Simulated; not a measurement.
# K2AgCl6 (started from the K2PtCl6 type) (Fm-3m): Hubbard U and Hund's J by constrained RPA

Wanted: the parameters of a Hubbard-Kanamori model for K2AgCl6 (started from the K2PtCl6 type) (Fm-3m).

Program: an electronic-structure code. Level of theory: non-magnetic LDA, then constrained RPA, plane waves, PAW. Results are calculated unless marked as measured.

The structure was built from a prototype and need not be the compound's stable phase.

### Step 1. The starting structure

Symmetry: Fm-3m, No. 225, cubic system. Conventional cell: a = 9.376 Å, b = 9.376 Å, c = 9.376 Å, α = 90.00°, β = 90.00°, γ = 90.00°. Nearest to K lie 12 Cl at 3.32 Å. Nearest to Ag lie 6 Cl at 2.37 Å. Nearest to Cl lie 1 Ag at 2.37 Å and 4 K at 3.32 Å. Farther neighbours and most contacts between anions are not listed.

The structure was relaxed with LDA. The structure type comes from a generator and need not be one that this composition takes. The structure was generated from a model, not taken from a measurement. The runs that relaxed it are not among those shown. The program's search for lower electronic states was switched off, so nothing shows that the state found is the lowest. The default PAW set here is soft_2. Its files were made with PBE.

### Step 2. LDA bands and orbital weights

This step: DFT, LDA, plane waves, PAW.

File input.yaml:

```yaml
crystal:
  lattice:
    - [4.68802023, 0.0, 4.68802023]
    - [4.68802023, 4.68802023, 0.0]
    - [0.0, 4.68802023, 4.68802023]
  atoms:
    - { symbol: K, position: [0.25, 0.25, 0.25] }
    - { symbol: K, position: [0.75, 0.75, 0.75] }
    - { symbol: Ag, position: [0.0, 0.0, 0.0] }
    - { symbol: Cl, position: [0.2530415075, 0.2530415075, 0.7469584925] }
    - { symbol: Cl, position: [0.7469584925, 0.7469584925, 0.2530415075] }
    - { symbol: Cl, position: [0.2530415075, 0.7469584925, 0.2530415075] }
    - { symbol: Cl, position: [0.7469584925, 0.2530415075, 0.7469584925] }
    - { symbol: Cl, position: [0.7469584925, 0.2530415075, 0.2530415075] }
    - { symbol: Cl, position: [0.2530415075, 0.7469584925, 0.7469584925] }
kpoints:
  mp_grid: { grid: [4, 4, 4] }
  band_path:
    path:
      - [[0.0, 0.0, 0.0], [0.5, 0.0, 0.5], [0.625, 0.25, 0.625]]
      - [[0.375, 0.375, 0.75], [0.0, 0.0, 0.0], [0.5, 0.5, 0.5], [0.5, 0.25, 0.75], [0.5, 0.0, 0.5]]
    npoints: 10
hamiltonian:
  xc: lda
scf:
  occupations: { method: gaussian, width: 0.08 }
  n_extra_bands: 19
  max_iter: 150
  lower_state_search: "off"
output:
  eigenvalues: true
  forces: true
  stress: true
  fatbands: true
  write_density: true
  write_potential: true
  elf: true
  volumetric_format: npy
```

The run is started by

```bash
> dft run input.yaml --threads 4 --pin off --max-ram 14745MiB --backend cpu --events-out ev --progress --plain --runs-dir out
```

Numbers of over 12 decimals in the logs are rounded to 6 here.

The program printed:

```text
scf.n_extra_bands = 19 over 40 filled bands (N_el = 79.0): the run solves 59 bands
Engine: dft, aarch64-unknown-linux-gnu
Pseudopotentials: kind: paw
Pseudopotential: K, paw, valence charge 9, recommended cutoff 420 eV (normal), K.paw
Pseudopotential: Ag, paw, valence charge 19, recommended cutoff 420 eV (normal), Ag.paw
Pseudopotential: Cl, paw, valence charge 7, recommended cutoff 420 eV (normal), Cl.paw
Functional definition: SPW92
  exchange = slater_x
  correlation = pw_c
Crystal: 9 atoms, lattice volume = 206.062 Å³
Basis set: ecut = 420 eV, 4015 PW (Γ)
Bands: 59, of which v1, the nominal top of the filled ones, is band 40 counted from 1 (39 counted from 0)
Symmetry: 48 space group operations
Space group: Fm-3m (ITA 225), of the structure as read, at distance tolerance 5.9e-5 Å
k-points: 8 of 64
Non-local potential: K, projectors of the file, l = 0: 3, l = 1: 2, l = 2: 2
Non-local potential: Ag, projectors of the file, l = 0: 3, l = 1: 2, l = 2: 2, l = 3: 1
Non-local potential: Cl, projectors of the file, l = 0: 2, l = 1: 2, l = 2: 2
PAW form: soft (Blöchl's): semilocal exchange-correlation on the pseudo side does not see the compensation charge
PAW frozen core: K, regenerated for the run's functional, and the local potential with it (the file was generated under x = pbe(κ = 0.804, μ = 0.219515), c = pbe(β = 0.066725))
PAW frozen core: Ag, regenerated for the run's functional, and the local potential with it (the file was generated under x = pbe(κ = 0.804, μ = 0.219515), c = pbe(β = 0.066725))
PAW frozen core: Cl, regenerated for the run's functional, and the local potential with it (the file was generated under x = pbe(κ = 0.804, μ = 0.219515), c = pbe(β = 0.066725))
PAW one-centre angular grid: K, 110 points (default); XC on 64 Gauss nodes
PAW one-centre angular grid: Ag, 590 points (default); XC on 64 Gauss nodes
PAW one-centre angular grid: Cl, 110 points (default); XC on 64 Gauss nodes
Initial density: superposition of atomic densities (neutral atoms: chi_scale 0, normalization atom), corrected by the library's trained network
Initial wavefunctions: pseudopotential atomic-orbital guess
Functional: x = slater, c = lda
SCF iter   1: F=—  HF=-16723.988297 eV  |F-HF|=—  |Δ(HF+E_count)|=         —  Δρ=7.15e-3  dr2=8.86e-2  ethr=1.77e-3  ⟨swp⟩=7.0  Hψ=2116  notcnv=0  defer=51
preconditioner: auto → LDOS  [insulator: Δε(μ)=0.142 eV  Ē_g=14.270 eV  σ=0.080 eV  W_gap=0.78  n_scr=58 (ndim 8)  ℏωp=21.2 eV  f_vac=0.015  D(μ)=2.69/eV (n_scr^D=14)  ε∞_Penn≈3.2  β→1.0]
SCF iter   2: F=—  HF=-16723.973034 eV  |F-HF|=—  |Δ(HF+E_count)|=   1.53e-2  Δρ=3.68e-3  dr2=3.58e-2  ethr=1.12e-4  ⟨swp⟩=2.0  Hψ=899  notcnv=0  defer=109
preconditioner: auto → Resta (q_TF=auto, 2.325 Å⁻¹)  ε∞=3.2  [insulator: Δε(μ)=0.140 eV  Ē_g=14.361 eV  σ=0.080 eV  W_gap=0.77  n_scr=58 (ndim 8)  ℏωp=21.2 eV  f_vac=0.009  D(μ)=2.74/eV (n_scr^D=14)  ε∞_Penn≈3.2  β→0.5]
SCF iter   3: F=—  HF=-16723.960072 eV  |F-HF|=—  |Δ(HF+E_count)|=   1.30e-2  Δρ=9.88e-4  dr2=1.04e-3  ethr=4.53e-5  ⟨swp⟩=2.0  Hψ=670  notcnv=0  defer=109
SCF iter   4: F=—  HF=-16723.959879 eV  |F-HF|=—  |Δ(HF+E_count)|=   1.93e-4  Δρ=1.41e-4  dr2=5.73e-5  ethr=1.32e-6  ⟨swp⟩=1.0  Hψ=363  notcnv=0  defer=109
SCF iter   5: F=—  HF=-16723.959677 eV  |F-HF|=—  |Δ(HF+E_count)|=   2.02e-4  Δρ=3.58e-5  dr2=3.86e-6  ethr=7.26e-8  ⟨swp⟩=2.1  Hψ=500  notcnv=0  defer=109
SCF iter   6: F=—  HF=-16723.959677 eV  |F-HF|=—  |Δ(HF+E_count)|=   1.03e-7  Δρ=7.48e-6  dr2=1.40e-7  ethr=4.88e-9  ⟨swp⟩=2.5  Hψ=602  notcnv=0  defer=109
SCF iter   7: F=-16723.959677 eV  HF=-16723.959677 eV  |F-HF|=1.48e-8  |Δ(HF+E_count)|=   6.53e-9  Δρ=3.13e-6  dr2=2.17e-8  ethr=1.27e-10  ⟨swp⟩=21.5  Hψ=3756  notcnv=0
SCF 1 converged in 7 iterations: F = -16723.959677 eV  dr2 = 2.17e-8
  greatest PAW one-centre occupation: 1.003 electrons in one spin orbital (limit 2), on the Ag atom at site 2 (counted from 0), in its partial waves of l = 0
NSCF: frozen V_eff on 62 k-points
SCF converged after 7 iterations
Free energy (F): -16723.959677 eV
Harris-Foulkes:  -16723.959677 eV  (|F-HF|=1.48e-8)
Internal energy: -16723.950972 eV  (E = F + TS)
E sigma→0 (E₀):  -16723.955324 eV
Entropy (-TS):   -0.008705 eV (-0.967 meV/atom)
Fermi energy:    4.186802 eV
--- Per-component energies (eV) ---
  E_band       = -723.029035
  E_kinetic    = 1996.991992
  E_local      = -6508.194481  (includes V_loc(G=0)·N_el)
  E_nonlocal   = 297.497699
  E_hartree    = 2617.981347
  E_xc         = -1084.439557
  E_vxc        = -1289.384481  (∫ρ·V_xc dr)
  E_paw        = -9002.309780  (= ΣΔE_a)
  E_vpaw       = -455.892418  (= ΣTr[D̂ρ^β])
  E_aug_tail   = 0.000848  (compensation charges beyond the density's cutoff)
  E_ewald      = -5043.861797
  E_core_change = 2.382758  (= ΣΔE_core)
  E_smearing   = -0.008705  (= −TS)
  E_closure    = -0.000000  (closes the sum)
  Σ components = -16723.959677   (vs F -16723.959677, Δ=0.00e0)
--- Forces (eV/Å), atoms counted from 1 ---
  atom   1  K      0.00000000     0.00000000     0.00000000
  atom   2  K     -0.00000000    -0.00000000    -0.00000000
  atom   3  Ag    -0.00000000     0.00000000    -0.00000000
  atom   4  Cl     0.00158425     0.00000000    -0.00000000
  atom   5  Cl    -0.00158425     0.00000000     0.00000000
  atom   6  Cl    -0.00000000    -0.00000000     0.00158425
  atom   7  Cl    -0.00000000    -0.00000000    -0.00158425
  atom   8  Cl    -0.00000000     0.00158425     0.00000000
  atom   9  Cl     0.00000000    -0.00158425     0.00000000
  max |Σ_I F_I| component: 1.14e-17 eV/Å
--- Stress (GPa, compression-positive) ---
        0.006105      -0.000000       0.000000
       -0.000000       0.006105       0.000000
        0.000000       0.000000       0.006105
  P = ⅓ Tr σ = 0.0061 GPa (0.061 kbar)
--- Band table (eV; the first three rows and the last of 8) ---
  k-point 0: bands = [... 36 lower, 3.8612, 3.8612, 3.8612, 4.9637, 4.9637, 9.2367, 9.6464, 10.3546, ... 15 higher]
  k-point 1: bands = [... 36 lower, 3.5495, 3.5495, 3.6902, 4.7526, 4.7526, 9.8377, 10.3895, 10.8546, ... 15 higher]
  k-point 2: bands = [... 36 lower, 3.3305, 3.4132, 3.4132, 4.6153, 4.6153, 10.9477, 11.0576, 11.3205, ... 15 higher]
  k-point 7: bands = [... 36 lower, 3.0462, 3.4134, 3.4134, 4.0454, 4.6582, 11.7206, 12.1157, 12.1157, ... 15 higher]
```

Run time: 8.3 s. Hardware: 4 threads of Arm Neoverse V2, shared host; peak memory 0.74 GiB; 32 s of CPU time.

The column dr2 measures how far the density is from self-consistency, as an energy; F and HF (Harris–Foulkes) agree once it is small.

This step gave:

| Quantity | Value |
| --- | --- |
| pressure | 0.006105 GPa |

The electronic bands at the labelled points (eV, zero at the Fermi level):

```csv
point,band 36,band 37,band 38,band 39,band 40,band 41,band 42,band 43
Γ,-0.75,-0.33,-0.33,-0.33,0.78,0.78,5.05,5.46
halfway,-0.88,-0.80,-0.80,-0.34,0.06,0.77,5.86,6.44
X,-1.14,-1.02,-1.02,-0.78,-0.36,0.76,7.29,7.35
halfway,-1.12,-1.11,-1.01,-0.56,-0.42,0.70,7.36,7.43
U,-1.08,-1.02,-0.98,-0.59,-0.26,0.57,7.43,7.56
jump to K,-1.08,-1.02,-0.98,-0.59,-0.26,0.57,7.43,7.56
halfway,-0.90,-0.74,-0.71,-0.54,0.44,0.50,5.93,6.52
Γ,-0.75,-0.33,-0.33,-0.33,0.78,0.78,5.05,5.46
halfway,-0.86,-0.64,-0.64,-0.50,0.57,0.57,5.65,6.20
L,-0.89,-0.86,-0.77,-0.77,0.43,0.43,6.76,6.87
halfway,-0.98,-0.96,-0.83,-0.79,0.12,0.46,7.09,7.25
W,-1.19,-1.14,-0.77,-0.77,-0.14,0.47,7.53,7.93
halfway,-1.14,-1.07,-1.05,-0.48,-0.43,0.64,7.41,7.51
X,-1.14,-1.02,-1.02,-0.78,-0.36,0.76,7.29,7.35
```

Of the projections kept (Ag 4d, Cl 3p), the largest for each band there; the rest of the weight can lie on other orbitals:

```csv
point,band 36,band 37,band 38,band 39,band 40,band 41,band 42,band 43
Γ,Cl 3p 0.99,Cl 3p 1.00,Cl 3p 1.00,Cl 3p 1.00,Cl 3p 0.79,Cl 3p 0.79,Cl 3p 0.05,Cl 3p 0.08
X,Cl 3p 0.86,Cl 3p 0.99,Cl 3p 0.99,Cl 3p 0.64,Cl 3p 1.00,Cl 3p 0.79,Cl 3p 0.01,Cl 3p 0.10
U,Cl 3p 0.89,Cl 3p 0.93,Cl 3p 0.99,Cl 3p 0.99,Cl 3p 0.74,Cl 3p 0.79,Cl 3p 0.12,Cl 3p 0.08
K,Cl 3p 0.89,Cl 3p 0.93,Cl 3p 0.99,Cl 3p 0.99,Cl 3p 0.74,Cl 3p 0.79,Cl 3p 0.12,Cl 3p 0.08
Γ,Cl 3p 0.99,Cl 3p 1.00,Cl 3p 1.00,Cl 3p 1.00,Cl 3p 0.79,Cl 3p 0.79,Cl 3p 0.05,Cl 3p 0.08
L,Cl 3p 0.99,Cl 3p 1.00,Cl 3p 0.99,Cl 3p 0.99,Cl 3p 0.80,Cl 3p 0.80,Cl 3p 0.08,Cl 3p 0.05
```

Electrostatic potential energy in the ac plane of the conventional cell at fractional y = 0.000, with atoms of Ag and Cl within 0.2 Å of it. With pseudopotentials it is smooth inside the atoms' cores, unlike the true potential.

Values in eV, 13 rows by 16 columns, each cell a mean:
```
-31 -10   1 -27 -35  -6   9  10  10  10   1 -29 -33  -5  -4 -27
 -3   5   9   7   6   9   9   6   5   9  10   7   6   8   7  -1
-33  -4   9  10  10  10   3 -29 -35  -5  10  10  10  10   3 -26
-43  -9   9  10  10  10   1 -35 -42  -8   9  10  10  10   0 -37
 -3   7  10   9   9   9   7  -1  -4   5   9   9   9  10   9   0
 10  10   5 -17 -21   0   0 -19 -23  -5   4 -15 -22   0  10  10
 10  10  -3 -42 -45 -12  -8 -35 -39 -17  -3 -40 -46 -15   9  10
 10  10   7  -7 -10   4   3 -12 -15  -1   6  -6 -11   4  10  10
-12   4  10  10  10  10   7  -7 -11   4   9  10  10  10   7  -8
-46 -11   9  10  10  10  -1 -40 -45 -11   9  10  10  10  -1 -40
-22   1  10  10  10  10   5 -19 -25   0  10  10  10  10   5 -17
 -7   3   8   3   0   7  10   8   8  10   9   2   1   7   6  -5
-36 -14  -2 -35 -42 -11   9  10  10  10  -1 -37 -41  -9  -6 -32
```
Columns run along a (9.4 Å; values clipped at the 3rd and 97th percentile), rows up along c (9.4 Å), edges of the conventional cell, whose origin can differ from the input's. Atoms in or near the plane, at fractional coordinates: Ag at (0.00, 0.00), Ag at (0.50, 0.50), Cl at (0.25, 0.00), Cl at (0.75, 0.50), Cl at (0.25, 0.50), Cl at (0.75, 0.00), Cl at (0.00, 0.25), Cl at (0.50, 0.75), Cl at (0.00, 0.75), Cl at (0.50, 0.25).

ELF in the ac plane of the conventional cell at fractional y = 0.000, with atoms of Ag and Cl within 0.2 Å of it. It is the smooth field of the valence electrons, not physical close to the nuclei.

Ten even steps from '_' (0.01) to '@' (0.88), each cell a mean:
```
%%**----%%%%**##@@%%--________..**@@%%**##%%++::++##
====::::**@@@@@@@@**..__________==%%@@@@@@%%==..--==
::::....--##@@@@**::__::==++--....==%%@@%%++....::::
##**==..__::====....==##%%%%%%**::..--==--....--**##
%%%%%%++..________--%%@@%%%%@@@@**..________--##@@%%
==%%@@%%--______..**@@@@**==%%@@%%--______..**@@@@**
**@@@@##::______..++%%@@##**%%@@##::______..++@@@@##
%%@@%%==____....__::++%%%%%%%%##--____....__::##@@@@
####==....++##**::..::==++++==::....==##**--..::++##
::..__::**@@@@@@##--..::----::....++%%@@@@%%==....::
____..++%%@@@@@@%%++::==****++::--##@@@@@@@@##::____
____::**@@%%==**%%**::++%%%%**----%%##==**%%%%==____
____..**@@%%**##%%++::++##%%**----%%%%**##@@%%--____
______==%%@@@@@@%%==..--======::::**@@@@@@@@**..____
++--....==%%@@%%++....::::::::....--##@@@@**::__::==
%%%%**::..--==--....--**####**==..__::====....==##%%
%%@@@@**..________--##@@%%%%%%%%++..________--%%@@%%
==%%@@%%--______..**@@@@**==%%@@%%--______..**@@@@**
**%%@@##::______..++@@@@##**@@@@##::______..++%%@@##
%%%%##--____....__::##@@@@%%@@%%==____....__::++%%%%
++==::....==##**--..::++######==....++##**::..::==++
--::....++%%@@@@%%==....::::..__::**@@@@@@##--..::--
**++::--##@@@@@@@@##::________..++%%@@@@@@%%++::==**
%%**----%%##==**%%%%==________::**@@%%==**%%**::++%%
```
Columns run along a (9.4 Å), rows up along c (9.4 Å), edges of the conventional cell, whose origin can differ from the input's. Atoms in or near the plane, at fractional coordinates: Ag at (0.00, 0.00), Ag at (0.50, 0.50), Cl at (0.25, 0.00), Cl at (0.75, 0.50), Cl at (0.25, 0.50), Cl at (0.75, 0.00), Cl at (0.00, 0.25), Cl at (0.50, 0.75), Cl at (0.00, 0.75), Cl at (0.50, 0.25).

(Continued in part 2 of 2.)

[Paths, hosts, dates, memory and timing lines, banners, echoed tables and standing remarks are left out of the program output.]

[Logs are printed without paths, hosts, clocks, repeated set-up lines and the standing remarks that a program may print on its own settings, such as how far it seeks lower states.]

[Runs of the session that timed out or met a known fault of the program may be left out.]

[Hosts, paths, dates, database ids (printed as entryN), source tags and the programs' standing remarks are cut or masked in the printed files.]
